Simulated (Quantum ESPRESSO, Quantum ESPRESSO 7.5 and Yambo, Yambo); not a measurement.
# Excitons of WO2 (2H monolayer) on ever denser meshes

Aim: follow the lowest exciton of WO2 (2H monolayer) as the mesh is refined.

Method: PBE and many-body steps on it, plane waves, in Quantum ESPRESSO 7.5 and Yambo 5.3.0.

This is a report of a sequence of runs, with most program output left out.

## 1. Set-up

The cell holds 3 atoms: 1 W and 2 O. Its edges and angles: a = 2.834 Å, b = 2.834 Å, c = 15.000 Å, α = 90.0°, β = 90.0°, γ = 120.0°. Vacuum lies along c.

The structure was relaxed with PBE. The runs that relaxed it are not among those shown. Spin-orbit coupling is left out unless a step names it.

## 2. Empty states on the mesh, 9×9×1 mesh, 84 bands

This step: Quantum ESPRESSO 7.5; DFT, PBE, plane waves, norm-conserving pseudopotentials.

The sums over transitions need many empty states on a uniform mesh; this step solves for them.

The input, pw.in:

```
&control
  calculation = 'nscf'
  prefix = 'x'
  outdir = 'o'
  pseudo_dir = 'pseudo'
/
&system
  ibrav = 0
  nat = 3
  ntyp = 2
  ecutwfc = 72.0
  nbnd = 84
  force_symmorphic = .true.
/
&electrons
  conv_thr = 1e-9
  electron_maxstep = 80
  diago_full_acc = .true.
  diago_thr_init = 5e-6
/
ATOMIC_SPECIES
  W 183.84 W.upf
  O 15.999 O.upf
CELL_PARAMETERS angstrom
  2.8338683982 -0.0000000000 0.0000000000
  -1.4169341991 2.4542020238 0.0000000000
  0.0000000000 0.0000000000 15.0000000000
ATOMIC_POSITIONS crystal
  W 0.3333333333 0.6666666667 0.5000000000
  O 0.6666666667 0.3333333333 0.5822991470
  O 0.6666666667 0.3333333333 0.4177008530
K_POINTS automatic
  9 9 1 0 0 0
```

Started as:

```bash
OMP_NUM_THREADS=1 mpirun -n 4 pw.x -nk 4 -in pw.in > pw.out
```

Wall time 15 s (4 MPI ranks of Arm Neoverse V2, shared host); peak memory 0.46 GiB.

Numbers from this step:

| Property | Result |
| --- | --- |
| gap | 1.366 eV |
| k of the valence top | 0, 0, 0 |
| k of the conduction bottom | 0.3333, 0.3333, 0 |
| least direct gap | 1.896 eV |
| k points computed | 12 |
| lowest point of the top converged band, above the valence top | 41.47 eV |

On this mesh the gap is 1.366 eV.

The density comes from a self-consistent run that is not shown.

## 3. Conversion and set-up

This step: Yambo 5.3.0; conversion and set-up on PBE, plane waves, norm-conserving pseudopotentials.

The states are converted to the many-body program's format and the q mesh is built.

Started as:

```bash
(cd o/x.save; p2y > p2y.log; mv SAVE ../..); yambo > setup.log
```

## 4. Screening and self-energy, 9×9×1 mesh, 84 bands, screening to 142.9 eV

G0W0 replaces the xc potential by the self-energy, built once from these orbitals. Only a window of levels is corrected, while the sums run over the empty bands that the input names.

This step: G0W0 on PBE, plane waves, norm-conserving pseudopotentials.

The input, gw1.in:

```
HF_and_locXC
gw0
dyson
ppa
em1d
rim_cut
rim_w
RandQpts= 3000000
RandGvec= 100 RL
CUTGeo= "slab z"
RandGvecW= 9 RL
EXXRLvcs= 72 Ry
VXCRLvcs= 288 Ry
Chimod= "HARTREE"
% BndsRnXp
 1 | 84 |
%
NGsBlkXp= 10.5 Ry
% LongDrXp
 1 | 1 | 0 |
%
% GbndRnge
 1 | 84 |
%
DysSolver= "n"
ExtendOut
PPAPntXp= 27.21138 eV
% QPkrange
 1 | 12 | 12 | 18 |
%
```

Started as:

```bash
OMP_NUM_THREADS=1 mpirun -n 4 yambo -F gw1.in -J gw1 -C gw1 > gw1.log
```

Numbers from this step:

```
G0W0 gap on the mesh                         : 2.699 eV
starting gap on the mesh                     : 1.366 eV
k of the valence top                         : 0, 0, 0
k of the conduction bottom                   : 0.3333, 0.3333, 0
least direct G0W0 gap on the computed points : 3.362 eV
```

The gap on the mesh goes from 1.37 eV to 2.70 eV, a correction of +1.33 eV.

The gap opens by 1.334 eV; the next steps shift the empty bands rigidly by 1.466 eV, the correction at the start's least direct gap.

## 5. Excitons

Optical absorption needs the electron-hole interaction, solved here in a basis of vertical transitions on the mesh.

This step: Bethe-Salpeter equation on PBE with a scissors shift, plane waves, norm-conserving pseudopotentials.

The input, bse2.in:

```
optics
bss
bse
em1s
dipoles
rim_cut
rim_w
RandQpts= 3000000
RandGvec= 100 RL
CUTGeo= "slab z"
RandGvecW= 9 RL
Chimod= "HARTREE"
BSKmod= "SEX"
BSEmod= "resonant"
BSSmod= "d"
BSENGexx= 30 Ry
BSENGBlk= 6 Ry
% BSEQptR
 1 | 1 |
%
% BSEBands
 12 | 18 |
%
% BEnRange
 0 | 8 | eV
%
% BDmRange
 0.1 | 0.1 | eV
%
BEnSteps= 161
% BLongDir
 1 | 0 | 0 |
%
% BndsRnXs
 1 | 46 |
%
NGsBlkXs= 6 Ry
% LongDrXs
 1 | 1 | 0 |
%
% KfnQP_E
 1.466 | 1.0 | 1.0 |
%
WRbsWF
```

Started as:

```bash
OMP_NUM_THREADS=1 mpirun -n 4 yambo -F bse2.in -J bse2 -C bse2 > bse2.log
```

Numbers from this step:

```
transitions in the window                                      : 810
direct gap of the transition levels                            : 3.362 eV
lowest state                                                   : 2.358 eV
first strong exciton (over a fiftieth of the strongest listed) : 2.358 eV
binding of the lowest state below the direct gap               : 1.003 eV
```

The lowest state lies at 2.358 eV, 1.003 eV under the direct gap.

Lines within 3 meV are set at the lowest of them, and the highest group, which the list may cut short, is left out. Exciton lines, with heights relative to the strongest:

```csv
position (eV),lines merged,"strength, relative"
2.358,2,91
2.813,1,5.6
2.817,2,89
2.877,2,7.3
2.930,1,0.0
2.984,1,0.1
3.043,2,8.2
3.093,2,2.0
3.108,1,0.0
3.332,1,0.0
3.351,2,0.0
3.446,2,100
3.595,1,0.0
3.623,1,0.0
3.628,1,0.0
```

The Im polarisability of the sheet has structure finer than the step of the table below, so its rows give means over 0.2 eV, whole bins alone (the curve runs from 0 to 8 eV). Peaks (eV: height): BSE 2.35: 9.69, 2.80: 10.7, 3.45: 11.9, 4.20: 24.0, 4.80: 14.9, 5.15: 10.4, 6.15: 7.20; no electron-hole interaction 3.35: 4.82, 3.85: 10.8, 4.45: 7.74, 5.30: 18.1, 5.85: 11.6, 6.15: 17.2, 7.05: 6.30.

Sheet polarisability (bohr); field along x; broadening 0.1 eV; transition window only. Limits: finite bands, cutoff and mesh; no spin-orbit coupling; exciton not shown settled in the k mesh. Table of Im polarisability of the sheet by photon energy; means over each step:

```csv
photon energy (eV),BSE,no electron-hole interaction
0.2,0.0860,0.0448
0.4,0.0982,0.0490
0.6,0.114,0.0538
0.8,0.134,0.0595
1.0,0.161,0.0662
1.2,0.198,0.0742
1.4,0.255,0.0839
1.6,0.350,0.0960
1.8,0.536,0.111
2.0,1.03,0.131
2.2,3.57,0.159
2.4,7.51,0.198
2.6,3.96,0.260
2.8,8.84,0.372
3.0,4.79,0.642
3.2,3.50,1.87
3.4,8.98,3.92
3.6,8.59,2.77
3.8,6.68,8.11
4.0,8.26,7.99
4.2,19.8,3.87
4.4,9.08,6.44
4.6,8.36,6.35
4.8,13.6,5.06
5.0,8.44,7.12
5.2,9.23,13.0
5.4,5.20,11.5
5.6,4.03,6.92
5.8,2.49,11.0
6.0,4.91,9.84
6.2,6.08,15.0
6.4,2.78,7.60
6.6,2.02,5.50
6.8,1.79,2.70
7.0,1.27,5.03
7.2,1.38,4.11
7.4,2.41,4.17
7.6,1.35,4.27
7.8,1.10,2.85
```

## 6. Levels from G0W0

This step: Bethe-Salpeter equation on PBE with G0W0 levels, plane waves, norm-conserving pseudopotentials.

bse3.in, as its differences from bse2.in of step 5:

```diff
@@ -24,3 +24,3 @@
 % BEnRange
- 0 | 8 | eV
+ 0 | 7 | eV
 %
@@ -29,3 +29,3 @@
 %
-BEnSteps= 161
+BEnSteps= 141
 % BLongDir
@@ -40,5 +40,3 @@
 %
-% KfnQP_E
- 1.466 | 1.0 | 1.0 |
-%
+KfnQPdb= "E < ./gw1/ndb.QP"
 WRbsWF
```

Started as:

```bash
OMP_NUM_THREADS=1 mpirun -n 4 yambo -F bse3.in -J bse3,bse2_W -C bse3 > bse3.log
```

This step gave:

| Item | Value |
| --- | --- |
| transitions in the window | 810 |
| direct gap of the transition levels | 3.362 eV |
| lowest state | 2.357 eV |
| first strong exciton (over a fiftieth of the strongest listed) | 2.357 eV |
| binding of the lowest state below the direct gap | 1.005 eV |

The lowest state lies at 2.357 eV, 1.005 eV under the direct gap.

## 7. Triplet (no exchange term)

This step: Bethe-Salpeter equation on PBE with a scissors shift, plane waves, norm-conserving pseudopotentials.

bse4.in, as its differences from bse3.in of step 6:

```diff
@@ -15,3 +15,3 @@
 BSSmod= "d"
-BSENGexx= 30 Ry
+BSENGexx= 1 RL
 BSENGBlk= 6 Ry
@@ -40,3 +40,5 @@
 %
-KfnQPdb= "E < ./gw1/ndb.QP"
+% KfnQP_E
+ 1.466 | 1.0 | 1.0 |
+%
 WRbsWF
```

Started as:

```bash
OMP_NUM_THREADS=1 mpirun -n 4 yambo -F bse4.in -J bse4,bse2_W -C bse4 > bse4.log
```

The lowest triplet lies at 2.318 eV; without spin-orbit coupling triplets are dark, so no spectrum is read.

## 8. Beyond Tamm-Dancoff

bse5.in, as its differences from bse4.in of step 7:

```diff
@@ -13,5 +13,5 @@
 BSKmod= "SEX"
-BSEmod= "resonant"
+BSEmod= "coupling"
 BSSmod= "d"
-BSENGexx= 1 RL
+BSENGexx= 30 Ry
 BSENGBlk= 6 Ry
```

Started as:

```bash
OMP_NUM_THREADS=1 mpirun -n 4 yambo -F bse5.in -J bse5,bse2_W -C bse5 > bse5.log
```

Numbers from this step:

| Property | Result |
| --- | --- |
| transitions in the window | 810 |
| direct gap of the transition levels | 3.362 eV |
| lowest state | 2.356 eV |
| first strong exciton (over a fiftieth of the strongest listed) | 2.356 eV |
| binding of the lowest state below the direct gap | 1.006 eV |

The lowest state lies at 2.356 eV, 1.006 eV under the direct gap.

The Im polarisability of the sheet has structure finer than the step of the table below, so its rows give means over 0.25 eV, whole bins alone (the curve runs from 0 to 7 eV). Peaks (eV: height): BSE 2.350: 9.05, 2.800: 9.88, 3.450: 11.2, 4.200: 22.2, 4.800: 13.6, 6.150: 6.83; no electron-hole interaction 3.350: 4.81, 3.850: 10.8, 4.450: 7.73, 5.300: 18.1, 5.850: 11.6, 6.150: 17.2.

Sheet polarisability (bohr); field along x; broadening 0.1 eV; transition window only. Limits: finite bands, cutoff and mesh; no spin-orbit coupling; exciton not shown settled in the k mesh. The Im polarisability of the sheet by photon energy; means over each step:

```csv
photon energy (eV),BSE,no electron-hole interaction
0.25,0.0211,0.00855
0.50,0.0441,0.0174
0.75,0.0713,0.0270
1.00,0.107,0.0377
1.25,0.158,0.0502
1.50,0.242,0.0654
1.75,0.417,0.0847
2.00,0.982,0.111
2.25,4.97,0.148
2.50,4.82,0.208
2.75,6.91,0.322
3.00,4.54,0.646
3.25,4.17,2.68
3.50,8.82,3.06
3.75,6.92,6.42
4.00,8.33,7.86
4.25,16.1,4.22
4.50,6.75,6.53
4.75,11.7,5.72
5.00,7.88,7.13
5.25,6.91,13.9
5.50,4.15,7.76
5.75,2.28,10.1
6.00,4.48,10.5
6.25,4.96,13.1
6.50,2.04,6.55
6.75,1.83,3.13
```

## 9. Finite momentum (q 2)

bse6.in, as its differences from bse5.in of step 8:

```diff
@@ -13,3 +13,3 @@
 BSKmod= "SEX"
-BSEmod= "coupling"
+BSEmod= "resonant"
 BSSmod= "d"
@@ -18,3 +18,3 @@
 % BSEQptR
- 1 | 1 |
+ 2 | 2 |
 %
@@ -24,3 +24,3 @@
 % BEnRange
- 0 | 7 | eV
+ 0 | 6 | eV
 %
@@ -29,3 +29,3 @@
 %
-BEnSteps= 141
+BEnSteps= 121
 % BLongDir
```

Started as:

```bash
OMP_NUM_THREADS=1 mpirun -n 4 yambo -F bse6.in -J bse6,bse2_W -C bse6 > bse6.log
```

This step gave:

```
transitions in the window                                      : 810
lowest state                                                   : 2.421 eV
first strong exciton (over a fiftieth of the strongest listed) : 2.647 eV
```

The lowest state lies at 2.421 eV.

## 10. Finite momentum (q 3)

bse7.in, as its differences from bse6.in of step 9:

```diff
@@ -18,3 +18,3 @@
 % BSEQptR
- 2 | 2 |
+ 3 | 3 |
 %
```

Started as:

```bash
OMP_NUM_THREADS=1 mpirun -n 4 yambo -F bse7.in -J bse7,bse2_W -C bse7 > bse7.log
```

This step gave:

```yaml
transitions_in_the_window: 810
lowest_state: 2.677 eV
first_strong_exciton_over_a_fiftieth_of_the_strongest_listed: 3.005 eV
```

The lowest state lies at 2.677 eV.

The Im polarisability of the sheet has structure finer than the step of the table below, so its rows give means over 0.25 eV, whole bins alone (the curve runs from 0 to 6 eV). Peaks (eV: height): BSE 3.050: 0.201, 3.500: 0.103, 4.150: 0.105, 4.650: 0.165, 5.150: 0.169, 5.550: 0.173; no electron-hole interaction 4.100: 0.407, 5.150: 0.540, 5.650: 0.595.

Sheet polarisability (bohr); longitudinal response along q; broadening 0.1 eV; transition window only; momentum transfer q number 3. Limits: finite bands, cutoff and mesh; no spin-orbit coupling; exciton not shown settled in the k mesh. The Im polarisability of the sheet by photon energy; means over each step:

```csv
photon energy (eV),BSE,no electron-hole interaction
0.25,0.00494,0.00986
0.50,0.00523,0.0105
0.75,0.00557,0.0113
1.00,0.00597,0.0121
1.25,0.00645,0.0130
1.50,0.00707,0.0141
1.75,0.00791,0.0154
2.00,0.00917,0.0169
2.25,0.0114,0.0186
2.50,0.0164,0.0208
2.75,0.0374,0.0236
3.00,0.151,0.0275
3.25,0.0950,0.0335
3.50,0.0949,0.0447
3.75,0.0759,0.0807
4.00,0.0911,0.284
4.25,0.0880,0.259
4.50,0.116,0.340
4.75,0.152,0.384
5.00,0.145,0.418
5.25,0.148,0.461
5.50,0.162,0.536
5.75,0.154,0.531
```

## 11. RPA with local fields (no direct term)

The input, bse8.in:

```
optics
bss
bse
em1s
dipoles
rim_cut
rim_w
RandQpts= 3000000
RandGvec= 100 RL
CUTGeo= "slab z"
RandGvecW= 9 RL
Chimod= "HARTREE"
BSKmod= "HARTREE"
BSEmod= "resonant"
BSSmod= "h"
BSENGexx= 30 Ry
BSENGBlk= 6 Ry
% BSEQptR
 1 | 1 |
%
% BSEBands
 12 | 18 |
%
% BEnRange
 0 | 8 | eV
%
% BDmRange
 0.1 | 0.1 | eV
%
BEnSteps= 161
% BLongDir
 1 | 0 | 0 |
%
% BndsRnXs
 1 | 46 |
%
NGsBlkXs= 6 Ry
% LongDrXs
 1 | 1 | 0 |
%
% KfnQP_E
 1.466 | 1.0 | 1.0 |
%
BSHayTrs= -0.02
```

Started as:

```bash
OMP_NUM_THREADS=1 mpirun -n 4 yambo -F bse8.in -J bse8,bse2_W -C bse8 > bse8.log
```

Numbers from this step:

| Property | Result |
| --- | --- |
| transitions in the window | 810 |
| direct gap of the transition levels | 3.362 eV |

The Im polarisability of the sheet has structure finer than the step of the table below, so its rows give means over 0.2 eV, whole bins alone (the curve runs from 0 to 8 eV). Peaks (eV: height): BSE 3.85: 7.07, 4.45: 6.21, 5.35: 13.9, 5.90: 9.57, 6.25: 15.0, 6.60: 15.0, 7.10: 9.37; no electron-hole interaction 3.35: 4.82, 3.85: 10.8, 4.45: 7.74, 5.30: 18.1, 5.85: 11.6, 6.15: 17.2, 7.05: 6.30.

Sheet polarisability (bohr); field along x; broadening 0.1 eV; transition window only. Limits: finite bands, cutoff and mesh; no spin-orbit coupling. Im polarisability of the sheet against photon energy; means over each step:

```csv
photon energy (eV),BSE,no electron-hole interaction
0.2,0.0394,0.0448
0.4,0.0428,0.0490
0.6,0.0468,0.0538
0.8,0.0514,0.0595
1.0,0.0568,0.0662
1.2,0.0632,0.0742
1.4,0.0709,0.0839
1.6,0.0804,0.0960
1.8,0.0923,0.111
2.0,0.108,0.131
2.2,0.128,0.159
2.4,0.158,0.198
2.6,0.203,0.260
2.8,0.283,0.372
3.0,0.471,0.642
3.2,1.29,1.87
3.4,2.89,3.92
3.6,1.88,2.77
3.8,5.16,8.11
4.0,6.37,7.99
4.2,3.37,3.87
4.4,4.95,6.44
4.6,4.88,6.35
4.8,3.95,5.06
5.0,4.20,7.12
5.2,7.95,13.0
5.4,11.3,11.5
5.6,6.55,6.92
5.8,9.04,11.0
6.0,8.14,9.84
6.2,13.2,15.0
6.4,11.1,7.60
6.6,12.6,5.50
6.8,5.26,2.70
7.0,6.29,5.03
7.2,7.33,4.11
7.4,5.88,4.17
7.6,6.40,4.27
7.8,4.60,2.85
```

## 12. Window without empty bands

The input, bse9.in:

```
optics
bss
bse
em1s
dipoles
rim_cut
rim_w
RandQpts= 3000000
RandGvec= 100 RL
CUTGeo= "slab z"
RandGvecW= 9 RL
Chimod= "HARTREE"
BSKmod= "SEX"
BSEmod= "resonant"
BSSmod= "d"
BSENGexx= 30 Ry
BSENGBlk= 6 Ry
% BSEQptR
 1 | 1 |
%
% BSEBands
 12 | 13 |
%
% BEnRange
 0 | 6 | eV
%
% BDmRange
 0.1 | 0.1 | eV
%
BEnSteps= 121
% BLongDir
 1 | 0 | 0 |
%
% BndsRnXs
 1 | 46 |
%
NGsBlkXs= 6 Ry
% LongDrXs
 1 | 1 | 0 |
%
% KfnQP_E
 1.466 | 1.0 | 1.0 |
%
WRbsWF
```

Started as:

```bash
OMP_NUM_THREADS=1 mpirun -n 4 yambo -F bse9.in -J bse9,bse2_W -C bse9 > bse9.log
```

The run stopped with an error.

The program's words: [ERROR] STOP signal received while in[09.01.01] Transition pre-analysis @q1 [ERROR] The whole BSE has zero dimension !

The fault put into this input: window without empty bands.

## 13. Empty states on the mesh, 12×12×1 mesh, 31 bands

This step: Quantum ESPRESSO 7.5; DFT, PBE, plane waves, norm-conserving pseudopotentials.

pw.in: that of step 2 with these lines changed.

```diff
@@ -11,3 +11,3 @@
   ecutwfc = 72.0
-  nbnd = 84
+  nbnd = 31
   force_symmorphic = .true.
@@ -32,2 +32,2 @@
 K_POINTS automatic
-  9 9 1 0 0 0
+  12 12 1 0 0 0
```

Started as:

```bash
OMP_NUM_THREADS=1 mpirun -n 4 pw.x -nk 4 -in pw.in > pw.out
```

Elapsed: 6.9 s, on 4 MPI ranks; peak memory 0.33 GiB; 27 s of CPU time.

Numbers from this step:

```yaml
gap: 1.366 eV
k_of_the_valence_top: 0, 0, 0
k_of_the_conduction_bottom: 0.3333, 0.3333, 0
least_direct_gap: 1.896 eV
k_points_computed: 19
lowest_point_of_the_top_converged_band_above_the_valence_top: 17.04 eV
```

On this mesh the gap is 1.366 eV.

## 14. Conversion and set-up

This step: Yambo 5.3.0; conversion and set-up on PBE, plane waves, norm-conserving pseudopotentials.

Started as:

```bash
(cd o/x.save; p2y > p2y.log; mv SAVE ../..); yambo > setup.log
```

## 15. k mesh (12×12×1)

This step: Bethe-Salpeter equation on PBE with a scissors shift, plane waves, norm-conserving pseudopotentials.

The input, bse10.in:

```
optics
bss
bse
em1s
dipoles
rim_cut
rim_w
RandQpts= 3000000
RandGvec= 100 RL
CUTGeo= "slab z"
RandGvecW= 9 RL
Chimod= "HARTREE"
BSKmod= "SEX"
BSEmod= "resonant"
BSSmod= "d"
BSENGexx= 30 Ry
BSENGBlk= 4 Ry
% BSEQptR
 1 | 1 |
%
% BSEBands
 12 | 18 |
%
% BEnRange
 0 | 7 | eV
%
% BDmRange
 0.1 | 0.1 | eV
%
BEnSteps= 141
% BLongDir
 1 | 0 | 0 |
%
% BndsRnXs
 1 | 31 |
%
NGsBlkXs= 4 Ry
% LongDrXs
 1 | 1 | 0 |
%
% KfnQP_E
 1.466 | 1.0 | 1.0 |
%
WRbsWF
```

Started as:

```bash
OMP_NUM_THREADS=1 mpirun -n 4 yambo -F bse10.in -J bse10 -C bse10 > bse10.log
```

This step gave:

```yaml
transitions_in_the_window: 1440
direct_gap_of_the_transition_levels: 3.362 eV
lowest_state: 2.451 eV
first_strong_exciton_over_a_fiftieth_of_the_strongest_listed: 2.451 eV
binding_of_the_lowest_state_below_the_direct_gap: 0.9105 eV
```

The lowest state lies at 2.451 eV, 0.910 eV under the direct gap.

The Im polarisability of the sheet has structure finer than the step of the table below, so its rows give means over 0.2 eV, whole bins alone (the curve runs from 0 to 7 eV). Peaks (eV: height): BSE 2.45: 12.0, 3.60: 14.3, 4.05: 17.8, 4.60: 14.6, 4.85: 14.6, 6.20: 7.15; no electron-hole interaction 3.65: 8.97, 4.40: 9.88, 5.00: 17.9, 5.45: 9.88, 5.90: 17.2, 6.20: 13.4.

Sheet polarisability (bohr); field along x; broadening 0.1 eV; transition window only. Limits: finite bands, cutoff and mesh; no spin-orbit coupling; exciton not shown settled in the k mesh. Table of Im polarisability of the sheet by photon energy; means over each step:

```csv
photon energy (eV),BSE,no electron-hole interaction
0.2,0.0840,0.0448
0.4,0.0958,0.0489
0.6,0.111,0.0538
0.8,0.129,0.0594
1.0,0.155,0.0661
1.2,0.190,0.0740
1.4,0.242,0.0837
1.6,0.325,0.0957
1.8,0.478,0.111
2.0,0.832,0.131
2.2,2.14,0.158
2.4,8.63,0.196
2.6,6.54,0.256
2.8,5.81,0.360
3.0,2.74,0.593
3.2,4.27,1.49
3.4,7.11,3.50
3.6,11.9,7.06
3.8,6.41,5.60
4.0,13.9,3.44
4.2,11.9,5.54
4.4,7.03,8.36
4.6,12.6,4.87
4.8,12.3,6.12
5.0,10.9,14.5
5.2,6.59,6.62
5.4,6.65,8.59
5.6,5.02,6.45
5.8,2.92,13.7
6.0,3.81,12.5
6.2,6.09,11.9
6.4,3.50,7.43
6.6,1.69,5.26
6.8,1.71,4.99
```

## 16. Empty states on the mesh, 15×15×1 mesh, 31 bands

This step: Quantum ESPRESSO 7.5; DFT, PBE, plane waves, norm-conserving pseudopotentials.

pw.in: that of step 13 with these lines changed.

```diff
@@ -32,2 +32,2 @@
 K_POINTS automatic
-  12 12 1 0 0 0
+  15 15 1 0 0 0
```

Started as:

```bash
OMP_NUM_THREADS=1 mpirun -n 4 pw.x -nk 4 -in pw.in > pw.out
```

The job ended after 9.3 s (4 MPI ranks; peak memory 0.33 GiB).

This step gave:

- gap: 1.366 eV
- k of the valence top: 0, 0, 0
- k of the conduction bottom: 0.3333, 0.3333, 0
- least direct gap: 1.896 eV
- k points computed: 27
- lowest point of the top converged band, above the valence top: 16.87 eV

On this mesh the gap is 1.366 eV.

## 17. Conversion and set-up

This step: Yambo 5.3.0; conversion and set-up on PBE, plane waves, norm-conserving pseudopotentials.

Started as:

```bash
(cd o/x.save; p2y > p2y.log; mv SAVE ../..); yambo > setup.log
```

[end of part 1 of 2]

[Paths, hosts, dates, memory and timing lines, banners, echoed tables and standing remarks are left out of the program output.]

[Logs are printed without paths, hosts, clocks, repeated set-up lines and the standing remarks that a program may print on its own settings, such as how far it seeks lower states.]

[Runs of the session that timed out or met a known fault of the program may be left out.]

[Hosts, paths, dates, database ids (printed as entryN), source tags and the programs' standing remarks are cut or masked in the printed files.]
